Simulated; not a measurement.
# Co(0001) / 5 layers hBN / Co(0001): current against voltage

Aim: the current through Co(0001) / 5 layers hBN / Co(0001) against voltage, with the density solved under bias.

Program: an electronic-structure code. Level of theory: plane-wave DFT, PBE+D3(BJ), PAW files, collinear spin; relaxation of a short slab with its lowest layers held, in the first sound run; inputs show where later runs differ. Results are calculated unless marked as measured.

### 1. Starting point

The cell holds 18 atoms: 8 Co, 5 N and 5 B. Its edges and angles: a = 2.505 Å, b = 2.505 Å, c = 44.788 Å, α = 90.0°, β = 90.0°, γ = 120.0°. It derives from BN and Co. Vacuum lies along c.

Structure file:

```xyz
18
Lattice="2.5054 0.0000 0.0000 -1.2527 2.1697 0.0000 0.0000 0.0000 44.7879" Properties=species:S:1:pos:R:3
Co    0.0000    1.4465    6.0000
Co    0.0000    0.0000    8.0447
Co    0.0000    1.4465   10.0893
Co    0.0000    0.0000   12.1339
N     0.0000    0.0000   14.2340
B     0.0000    1.4465   14.2340
N     0.0000    1.4465   17.5639
B     0.0000    0.0000   17.5639
N     0.0000    0.0000   20.8940
B     0.0000    1.4465   20.8940
N     0.0000    1.4465   24.2240
B     0.0000    0.0000   24.2240
N     0.0000    0.0000   27.5540
B     0.0000    1.4465   27.5540
Co    0.0000    0.0000   29.6539
Co    0.0000    1.4465   31.6986
Co    0.0000    0.0000   33.7432
Co    0.0000    1.4465   35.7879
```

### 2. Relaxing the junction's middle

The distances at the junction aren't known in advance. A short slab of four layers a side finds them cheaply; its lowest layers are held. D3(BJ) dispersion is added in case the barrier binds weakly; it also acts between the metal's atoms, where it tends to overbind.

File input.yaml:

```yaml
crystal:
  lattice:
    - [2.5054, 0.0, 0.0]
    - [-1.2527, 2.1697400466, 0.0]
    - [0.0, 0.0, 44.7879]
  atoms:
    - { symbol: Co, position: [0.3333333333, 0.6666666667, 0.1339647539], spin: 2.0 }
    - { symbol: Co, position: [0.0, 0.0, 0.1796165929], spin: 2.0 }
    - { symbol: Co, position: [0.3333333333, 0.6666666667, 0.2252684319], spin: 2.0 }
    - { symbol: Co, position: [0.0, 0.0, 0.2709202709], spin: 2.0 }
    - { symbol: "N", position: [0.0, 0.0, 0.3178079347] }
    - { symbol: B, position: [0.3333333333, 0.6666666667, 0.3178079347] }
    - { symbol: "N", position: [0.3333333333, 0.6666666667, 0.3921583731] }
    - { symbol: B, position: [0.0, 0.0, 0.3921583731] }
    - { symbol: "N", position: [0.0, 0.0, 0.4665088115] }
    - { symbol: B, position: [0.3333333333, 0.6666666667, 0.4665088115] }
    - { symbol: "N", position: [0.3333333333, 0.6666666667, 0.5408592499] }
    - { symbol: B, position: [0.0, 0.0, 0.5408592499] }
    - { symbol: "N", position: [0.0, 0.0, 0.6152096883] }
    - { symbol: B, position: [0.3333333333, 0.6666666667, 0.6152096883] }
    - { symbol: Co, position: [0.0, 0.0, 0.6620973522], spin: 2.0 }
    - { symbol: Co, position: [0.3333333333, 0.6666666667, 0.7077491912], spin: 2.0 }
    - { symbol: Co, position: [0.0, 0.0, 0.7534010302], spin: 2.0 }
    - { symbol: Co, position: [0.3333333333, 0.6666666667, 0.7990528692], spin: 2.0 }
magnetization:
  spin_polarized: true
kpoints:
  mp_grid: { grid: [12, 12, 1] }
hamiltonian:
  xc: pbe
  dispersion: d3bj
scf:
  occupations: { method: fermi_dirac, width: 0.1 }
relax:
  f_tol: 0.03
  max_steps: 80
  constraints: [{ sites: [0, 1] }]
output:
  write_potential: true
  write_density: true
  volumetric_format: npy
```

Launch:

```console
> dft run input.yaml --threads 4 --pin off --max-ram 15360MiB --backend cpu --events-out ev --progress --plain --runs-dir out
```

Numbers of over 12 decimals in the logs are rounded to 6 here.

What it wrote:

```text
Warning: crystal.symmetry: narrowed to the stabiliser of the relax constraints — unitary ops 12 → 6; lowered at sites 0, 1, 16, 17 (the operations that carried what is held of a site onto what its image site leaves free; the constrained walk keeps no symmetry that its constraints do not admit)
Engine: dft, aarch64-unknown-linux-gnu
Pseudopotentials: kind: paw
Pseudopotential: Co, paw, valence charge 17, recommended cutoff 420 eV (normal), Co.paw
Pseudopotential: N, paw, valence charge 5, recommended cutoff 420 eV (normal), N.paw
Pseudopotential: B, paw, valence charge 3, recommended cutoff 420 eV (normal), B.paw
Functional definition: PBE
  parameter kappa = 0.804
  parameter beta = 0.066725
  exchange = pbe_x(kappa = kappa, mu = beta*pi^2/3)
  correlation = pbe_c(beta = beta)
Crystal: 18 atoms, lattice volume = 243.470 Å³
Basis set: ecut = 420 eV, 4739 PW (Γ), exchange–correlation on 36×36×600 points (8 copies of the dense FFT grid, shifted against one another)
Bands: 116, of which v1, the nominal top of the filled ones, is band 88 counted from 1 (87 counted from 0)
Symmetry: 6 space group operations
k-points: 19 of 144 (time reversal used)
Non-local potential: Co, projectors of the file, l = 0: 3, l = 1: 2, l = 2: 3, l = 3: 1
Non-local potential: N, projectors of the file, l = 0: 2, l = 1: 2, l = 2: 1
Non-local potential: B, projectors of the file, l = 0: 2, l = 1: 2, l = 2: 1
PAW form: soft (Blöchl's): semilocal exchange-correlation on the pseudo side does not see the compensation charge
PAW one-centre angular grid: Co, 590 points (default); XC on 64 Gauss nodes
PAW one-centre angular grid: N, 110 points (default); XC on 64 Gauss nodes
PAW one-centre angular grid: B, 110 points (default); XC on 64 Gauss nodes
Starting moments: Σ|m| = 16 μB on 8 of 18 sites
Initial wavefunctions: pseudopotential atomic-orbital guess
Functional: x = pbe(κ = 0.804, μ = 0.219515), c = pbe(β = 0.066725)
SCF iter   1: F=—  HF=-43726.831866 eV  |F-HF|=—  |Δ(HF+E_count)|=         —  Δρ=6.60e-2 (↑5.20e-2 ↓6.60e-2)  dr2=3.24e1  dr2_m=5.82e-1  M=14.632 μB ∫|m|=15.369 μB  β_m=0.30  ethr=3.10e-3  ⟨swp⟩=7.7  Hψ=18564  notcnv=0  defer=187
Mixer restart at iter 1: flushing history
preconditioner: auto → LDOS  [metal: Δε(μ)=0.043 eV  Ē_g=10.177 eV  σ=0.100 eV  W_gap=0.11  n_scr=36 (ndim 8)  ℏωp=25.2 eV  f_vac=0.261  D(μ)=7.77/eV (n_scr^D=34)]
spin=Collinear: LDOS preconditioning applied to the charge; magnetization (m = ρ↑ − ρ↓) channel mixes plain (no charge-response kernel on spin).
SCF iter   2: F=—  HF=-43719.050111 eV  |F-HF|=—  |Δ(HF+E_count)|=    7.78e0  Δρ=2.63e-2 (↑2.60e-2 ↓2.63e-2)  dr2=4.80e0  dr2_m=3.42e-1  M=14.439 μB ∫|m|=15.381 μB  β_m=0.37  ethr=3.10e-3  ⟨swp⟩=3.0  Hψ=8244  notcnv=0  defer=386
SCF iter   3: F=—  HF=-43720.932780 eV  |F-HF|=—  |Δ(HF+E_count)|=    1.88e0  Δρ=1.34e-2 (↑1.13e-2 ↓1.34e-2)  dr2=7.25e-1  dr2_m=8.09e-2  M=14.143 μB ∫|m|=15.308 μB  β_m=0.45  ethr=2.73e-3  ⟨swp⟩=2.4  Hψ=7371  notcnv=0  defer=379
SCF iter   4: F=—  HF=-43722.151158 eV  |F-HF|=—  |Δ(HF+E_count)|=    1.22e0  Δρ=6.37e-3 (↑6.37e-3 ↓6.23e-3)  dr2=2.04e-1  dr2_m=1.70e-2  M=13.822 μB ∫|m|=15.187 μB  β_m=0.45  ethr=4.12e-4  ⟨swp⟩=2.4  Hψ=7698  notcnv=0  defer=365
SCF iter   5: F=—  HF=-43722.544445 eV  |F-HF|=—  |Δ(HF+E_count)|=         —  Δρ=6.38e-3 (↑4.03e-3 ↓6.38e-3)  dr2=5.05e-2  dr2_m=5.41e-2  M=13.463 μB ∫|m|=14.889 μB  β_m=0.45  ethr=1.16e-4  ⟨swp⟩=2.5  Hψ=7350  notcnv=0  defer=363
SCF iter   6: F=—  HF=-43722.624173 eV  |F-HF|=—  |Δ(HF+E_count)|=   7.97e-2  Δρ=4.06e-3 (↑2.80e-3 ↓4.06e-3)  dr2=1.95e-2  dr2_m=2.37e-2  M=13.393 μB ∫|m|=14.850 μB  β_m=0.73  ethr=2.87e-5  ⟨swp⟩=2.2  Hψ=6747  notcnv=0  defer=364
SCF iter   7: F=—  HF=-43722.690766 eV  |F-HF|=—  |Δ(HF+E_count)|=   6.66e-2  Δρ=1.16e-3 (↑6.44e-4 ↓1.16e-3)  dr2=6.71e-3  dr2_m=4.31e-4  M=13.243 μB ∫|m|=14.764 μB  β_m=0.65  ethr=1.11e-5  ⟨swp⟩=2.2  Hψ=7404  notcnv=0  defer=362
SCF iter   8: F=—  HF=-43722.689945 eV  |F-HF|=—  |Δ(HF+E_count)|=   8.21e-4  Δρ=4.68e-4 (↑4.68e-4 ↓2.63e-4)  dr2=9.14e-4  dr2_m=9.13e-5  M=13.237 μB ∫|m|=14.763 μB  β_m=0.63  ethr=3.81e-6  ⟨swp⟩=2.0  Hψ=7801  notcnv=0  defer=370
SCF iter   9: F=—  HF=-43722.689852 eV  |F-HF|=—  |Δ(HF+E_count)|=   9.35e-5  Δρ=1.52e-4 (↑1.47e-4 ↓1.52e-4)  dr2=1.29e-4  dr2_m=9.43e-6  M=13.236 μB ∫|m|=14.762 μB  β_m=0.57  ethr=5.20e-7  ⟨swp⟩=3.3  Hψ=8451  notcnv=0  defer=369
SCF iter  10: F=—  HF=-43722.689828 eV  |F-HF|=—  |Δ(HF+E_count)|=   2.38e-5  Δρ=5.38e-5 (↑2.85e-5 ↓5.38e-5)  dr2=5.05e-5  dr2_m=1.97e-6  M=13.235 μB ∫|m|=14.761 μB  β_m=0.60  ethr=7.31e-8  ⟨swp⟩=2.3  Hψ=6619  notcnv=0  defer=369
SCF iter  11: F=—  HF=-43722.689829 eV  |F-HF|=—  |Δ(HF+E_count)|=   8.64e-7  Δρ=3.71e-5 (↑2.18e-5 ↓3.71e-5)  dr2=3.14e-5  dr2_m=6.78e-7  M=13.235 μB ∫|m|=14.761 μB  β_m=0.65  ethr=2.87e-8  ⟨swp⟩=1.4  Hψ=4589  notcnv=0  defer=369
SCF iter  12: F=-43722.689823 eV  HF=-43722.689830 eV  |F-HF|=6.24e-6  |Δ(HF+E_count)|=   1.03e-6  Δρ=2.83e-5 (↑1.60e-5 ↓2.83e-5)  dr2=6.85e-6  dr2_m=3.28e-7  M=13.235 μB ∫|m|=14.761 μB  ethr=1.28e-8  ⟨swp⟩=11.6  Hψ=33271  notcnv=0
SCF 1 converged in 12 iterations: F = -43722.689823 eV  dr2 = 6.85e-6
  greatest PAW one-centre occupation: 1.002 electrons in one spin orbital (limit 2), on the Co atom at site 14 (counted from 0), in its partial waves of l = 1
relax step   1: F+E_penalty+E_count = -43722.68982350 eV  Δ(F+E_penalty+E_count) = +0.000e0 eV  max|allowed force component| = 1.328e0 eV/Å  Δτ_max = 0.0000 Å  (12 SCF iters, dr2 threshold 2.25e-5 eV, accepted)
Initial density: handed on by an earlier stage of this run
Starting moments: Σ|m| = 16 μB on 8 of 18 sites; this step starts from the density that it was given
Initial wavefunctions: those handed on with the density
iter 1 solved again at ethr=1.18e-3 eV; its pass at ethr=3.10e-3 eV (dr2=2.07e0 eV) is discarded
SCF iter   1: F=—  HF=-43723.194973 eV  |F-HF|=—  |Δ(HF+E_count)|=         —  Δρ=1.26e-2 (↑1.11e-2 ↓1.26e-2)  dr2=2.05e0  dr2_m=8.38e-2  M=13.179 μB ∫|m|=14.673 μB  β_m=0.30  ethr=1.18e-3  ⟨swp⟩=1.1  Hψ=18528  notcnv=0  defer=336
preconditioner: auto → LDOS  [metal: Δε(μ)=0.004 eV  Ē_g=9.741 eV  σ=0.100 eV  W_gap=0.01  n_scr=36 (ndim 8)  ℏωp=25.2 eV  f_vac=0.315  D(μ)=7.97/eV (n_scr^D=34)]
spin=Collinear: LDOS preconditioning applied to the charge; magnetization (m = ρ↑ − ρ↓) channel mixes plain (no charge-response kernel on spin).
SCF iter   2: F=—  HF=-43722.944525 eV  |F-HF|=—  |Δ(HF+E_count)|=   2.50e-1  Δρ=7.56e-3 (↑6.42e-3 ↓7.56e-3)  dr2=4.68e-1  dr2_m=3.66e-2  M=13.160 μB ∫|m|=14.661 μB  β_m=0.38  ethr=1.17e-3  ⟨swp⟩=2.2  Hψ=6948  notcnv=0  defer=386
[...]
SCF iter   7: F=—  HF=-43723.004971 eV  |F-HF|=—  |Δ(HF+E_count)|=   1.15e-6  Δρ=1.96e-5 (↑1.96e-5 ↓9.08e-6)  dr2=6.86e-6  dr2_m=3.01e-7  M=13.012 μB ∫|m|=14.476 μB  β_m=0.62  ethr=1.33e-9  ⟨swp⟩=2.8  Hψ=8588  notcnv=0  defer=380
SCF iter   8: F=—  HF=-43723.004971 eV  |F-HF|=—  |Δ(HF+E_count)|=   1.30e-7  Δρ=7.88e-6 (↑7.25e-6 ↓7.88e-6)  dr2=3.34e-7  dr2_m=8.96e-8  M=13.012 μB ∫|m|=14.476 μB  β_m=0.64  ethr=1.33e-9  ⟨swp⟩=2.1  Hψ=5856  notcnv=0  defer=380
SCF iter   9: F=—  HF=-43723.004972 eV  |F-HF|=—  |Δ(HF+E_count)|=   1.63e-7  Δρ=5.22e-6 (↑5.22e-6 ↓2.82e-6)  dr2=5.41e-7  dr2_m=1.82e-8  M=13.012 μB ∫|m|=14.476 μB  β_m=0.62  ethr=1.90e-10  ⟨swp⟩=2.3  Hψ=7794  notcnv=0  defer=380
SCF iter  10: F=—  HF=-43723.004972 eV  |F-HF|=—  |Δ(HF+E_count)|=   2.32e-9  Δρ=3.83e-6 (↑3.54e-6 ↓3.83e-6)  dr2=1.44e-7  dr2_m=5.14e-10  M=13.012 μB ∫|m|=14.476 μB  β_m=0.51  ethr=1.90e-10  ⟨swp⟩=2.0  Hψ=5782  notcnv=0  defer=380
SCF iter  11: F=—  HF=-43723.004972 eV  |F-HF|=—  |Δ(HF+E_count)|=   1.09e-8  Δρ=2.12e-6 (↑9.97e-7 ↓2.12e-6)  dr2=1.14e-7  dr2_m=1.28e-9  M=13.012 μB ∫|m|=14.476 μB  β_m=0.50  ethr=5.68e-11  ⟨swp⟩=9.9  Hψ=28057  notcnv=0
SCF iter  12: F=-43723.004972 eV  HF=-43723.004972 eV  |F-HF|=2.39e-8  |Δ(HF+E_count)|=   1.37e-9  Δρ=1.63e-6 (↑6.64e-7 ↓1.63e-6)  dr2=2.59e-8  dr2_m=6.38e-10  M=13.012 μB ∫|m|=14.476 μB  ethr=5.68e-11  ⟨swp⟩=8.3  Hψ=23855  notcnv=0
SCF 10 converged in 12 iterations: F = -43723.004972 eV  dr2 = 2.59e-8
relax step  10: F+E_penalty+E_count = -43723.00497160 eV  Δ(F+E_penalty+E_count) = -1.018e-4 eV  max|allowed force component| = 1.023e-2 eV/Å  Δτ_max = 0.0249 Å  (12 SCF iters, accepted)
NSCF: frozen V_eff on 19 k-points
the search or the solves at the SCF's close seem to have found levels that the self-consistency loop had missed (the run counts 1). By its estimate they hold under 1e-12 electrons; where the run keeps them, the occupations were computed again with them
WARN: The output density's exchange-correlation potential varies sharply where the density is thin. Do not read a vacuum level from v_tot or v_xc, or from such a field of the output density. On a cell that repeats whose density bears no net charge and no dipole along the vacuum's axis use v_es (v_loc + v_h of the components); under efield.dipole_correction with no amplitude use v_es + v_field, which holds any externa [...]
an SCF from antiferromagnetic starting moments (-2.00, -2.00, -2.00, -2.00, 0.00, 0.00, 0.00, 0.00, 0.00, 0.00, 0.00, 0.00, 0.00, 0.00, 2.00, 2.00, 2.00, 2.00 Bohr magnetons, atom by atom) was not made, so that it is not known whether that order lies lower: the deck asks for what bars it, or types moments that do (magnetization.spin_polarized, in the input reference, names some of the keys), or the run goes by scf.lower_state_search: light, the default, which as a rule tries one only behind a close that has lost an order of both signs, or on which an open d or half-filled 4f shell of a PAW file has lost a moment that was set nearer to Hund's than to what is left; [rest of the remark cut]
SCF converged after 12 iterations
Magnetization: 13.0120 μB (94.5060 up, 81.4940 down)
Absolute magnetization: 14.4814 μB (∫|ρ↑−ρ↓|, with the PAW one-centre terms)
Spin contamination: 0.2876 ħ² per cell (⟨S²⟩ above its minimum at these occupations)
Per-site moments (μB) at R_I (Å): [(1.807434, 1.033141), (1.736323, 1.018342), (1.688061, 0.993253), (1.579385, 0.871223), (0.00610725, 0.598850), (-0.00964702, 0.598850), (0.000424028, 0.596679), (-5.700844736818539e-5, 0.596679), (-4.169143041770217e-6, 0.596679), (4.609447418015699e-6, 0.596679), (0.000431256, 0.596679), (-5.724062372178778e-5, 0.596679), (0.00648654, 0.598860), (-0.00967381, 0.598860), (1.587546, 0.871780), (1.699640, 0.992612), (1.726583, 0.997894), (1.779074, 0.997894)]
Free energy (F): -43723.004972 eV
Harris-Foulkes:  -43723.004972 eV  (|F-HF|=2.39e-8)
Internal energy: -43722.753441 eV  (E = F + TS)
E sigma→0 (E₀):  -43722.879206 eV
Entropy (-TS):   -0.251531 eV (-13.974 meV/atom)
Fermi energy:    7.960019 eV
--- Per-component energies (eV) ---
  E_band       = -3479.955026
  E_kinetic    = 4548.253354
  E_local      = -263576.110474  (includes V_loc(G=0)·N_el)
  E_nonlocal   = 3929.864564
  E_hartree    = 128930.404357
  E_xc         = -1731.943176
  E_vxc        = -2212.027298  (∫ρ·V_xc dr)
  E_paw        = -13160.180890  (= ΣΔE_a)
  E_vpaw       = -4030.738275  (= ΣTr[D̂ρ^β])
  E_aug_tail   = 0.000956  (compensation charges beyond the density's cutoff)
  E_ewald      = 97341.344336
  E_disp       = -4.386467  (pairwise vdW)
  E_smearing   = -0.251531  (= −TS)
  E_closure    = -0.000000  (closes the sum)
  Σ components = -43723.004972   (vs F -43723.004972, Δ=0.00e0)
--- Forces (eV/Å), atoms counted from 1 ---
  atom   1  Co     0.00000000     0.00000000     0.57182722
  atom   2  Co    -0.00000000     0.00000000    -0.57229877
  atom   3  Co    -0.00000000    -0.00000000     0.00282390
  atom   4  Co     0.00000000     0.00000000    -0.00335049
  atom   5  N      0.00000000    -0.00000000     0.00209490
  atom   6  B      0.00000000     0.00000000     0.00078792
  atom   7  N      0.00000000     0.00000000     0.00254930
  atom   8  B      0.00000000    -0.00000000    -0.00386749
  atom   9  N      0.00000000    -0.00000000    -0.00099110
  atom  10  B      0.00000000     0.00000000     0.00026178
  atom  11  N      0.00000000     0.00000000    -0.00392231
  atom  12  B     -0.00000000    -0.00000000     0.00544785
  atom  13  N      0.00000000    -0.00000000     0.00430141
  atom  14  B      0.00000000     0.00000000    -0.00887811
  atom  15  Co     0.00000000     0.00000000     0.01022596
  atom  16  Co    -0.00000000    -0.00000000    -0.01015272
  atom  17  Co    -0.00000000     0.00000000     0.01015750
  atom  18  Co     0.00000000     0.00000000    -0.00709516
  max |Σ_I F_I| component: 7.84e-5 eV/Å
--- Band table (eV; the first three rows and the last of 38) ---
  k-point 0 ↑: bands = [... 84 lower, 6.1252, 6.1252, 6.5289, 6.5289, 6.5458, 6.5458, 6.8872, 6.8872, ... 24 higher]
  k-point 1 ↑: bands = [... 84 lower, 6.0797, 6.0896, 6.4012, 6.4517, 6.5063, 6.5216, 6.6875, 6.6985, ... 24 higher]
  k-point 2 ↑: bands = [... 84 lower, 6.1169, 6.1276, 6.1705, 6.2202, 6.4771, 6.4835, 6.7635, 6.7647, ... 24 higher]
  k-point 18 ↓: bands = [... 84 lower, 8.7489, 8.8025, 8.9140, 8.9170, 8.9300, 8.9561, 9.0784, 9.0919, ... 24 higher]
--- Relaxed structure (10 steps of the walk, 10 accepted, 0 SCFs on fresh bases) ---
  F+E_penalty+E_count = -43723.00497160 eV   max|allowed force component| = 1.023e-2 eV/Å
  atoms:
    - { symbol: Co, position: [0.333333, 0.666667, 0.133965] }
    - { symbol: Co, position: [0.0, -2.7755575615628914e-17, 0.179617] }
    - { symbol: Co, position: [0.333333, 0.666667, 0.224284] }
    - { symbol: Co, position: [-8.379840385732111e-18, -2.775557561562887e-17, 0.267264] }
    - { symbol: N, position: [-7.76300002821795e-18, -2.775557561562883e-17, 0.314421] }
    - { symbol: B, position: [0.333333, 0.666667, 0.311662] }
    - { symbol: N, position: [0.333333, 0.666667, 0.384884] }
    - { symbol: B, position: [-1.6682752435421167e-17, -2.775557561562929e-17, 0.384879] }
    - { symbol: N, position: [-1.8205764723306886e-17, -2.7755575615628544e-17, 0.458565] }
    - { symbol: B, position: [0.333333, 0.666667, 0.458563] }
    - { symbol: N, position: [0.333333, 0.666667, 0.532195] }
    - { symbol: B, position: [-1.9853235454319172e-17, -2.7755575615629283e-17, 0.532196] }
    - { symbol: N, position: [-2.8826649527689116e-17, -2.7755575615628716e-17, 0.602631] }
    - { symbol: B, position: [0.333333, 0.666667, 0.605395] }
    - { symbol: Co, position: [-2.81406541985752e-17, -2.7755575615628738e-17, 0.649818] }
    - { symbol: Co, position: [0.333333, 0.666667, 0.692755] }
    - { symbol: Co, position: [-3.582969931949514e-17, -2.775557561562879e-17, 0.737767] }
    - { symbol: Co, position: [0.333333, 0.666667, 0.781061] }
```

It took 8.3 min on 4 threads of Arm Neoverse V1, shared host; peak memory 1.4 GiB.

Relaxation path:

```tsv
step	energy less that of the first step (eV)	largest force component (eV/Å)
1	0.0000	1.3284
2	-0.2383	0.5148
3	-0.2928	0.2351
4	-0.3049	0.0321
5	-0.3068	0.0067
6	-0.3099	0.0569
7	-0.3118	0.0695
8	-0.3142	0.0726
9	-0.3150	0.0301
10	-0.3151	0.0102
```

The atoms that moved most (Å):

```tsv
atom	dx	dy	dz	length
Co18	0.000	0.000	-0.806	0.806
Co17	0.000	0.000	-0.700	0.700
Co16	0.000	0.000	-0.672	0.672
N13	0.000	0.000	-0.563	0.563
Co15	0.000	0.000	-0.550	0.550
B14	0.000	0.000	-0.440	0.440
N11	0.000	0.000	-0.388	0.388
B12	0.000	0.000	-0.388	0.388
```

This step gave:

```yaml
free_energy: -43723.0050 eV
energy_at_zero_smearing: -43722.8792 eV
fermi_energy: 7.960 eV
magnetization: 13.01 μB
absolute_magnetization: 14.48 μB
```

The largest force component on a free atom ends at 0.010 eV/Å, under the tolerance of 0.03, after 10 steps.

[end of part 1 of 3]

[Logs are printed without paths, hosts, clocks, repeated set-up lines and the standing remarks that a program may print on its own settings, such as how far it seeks lower states.]

[Hosts, paths, dates, database ids (printed as entryN), source tags and the programs' standing remarks are cut or masked in the printed files.]
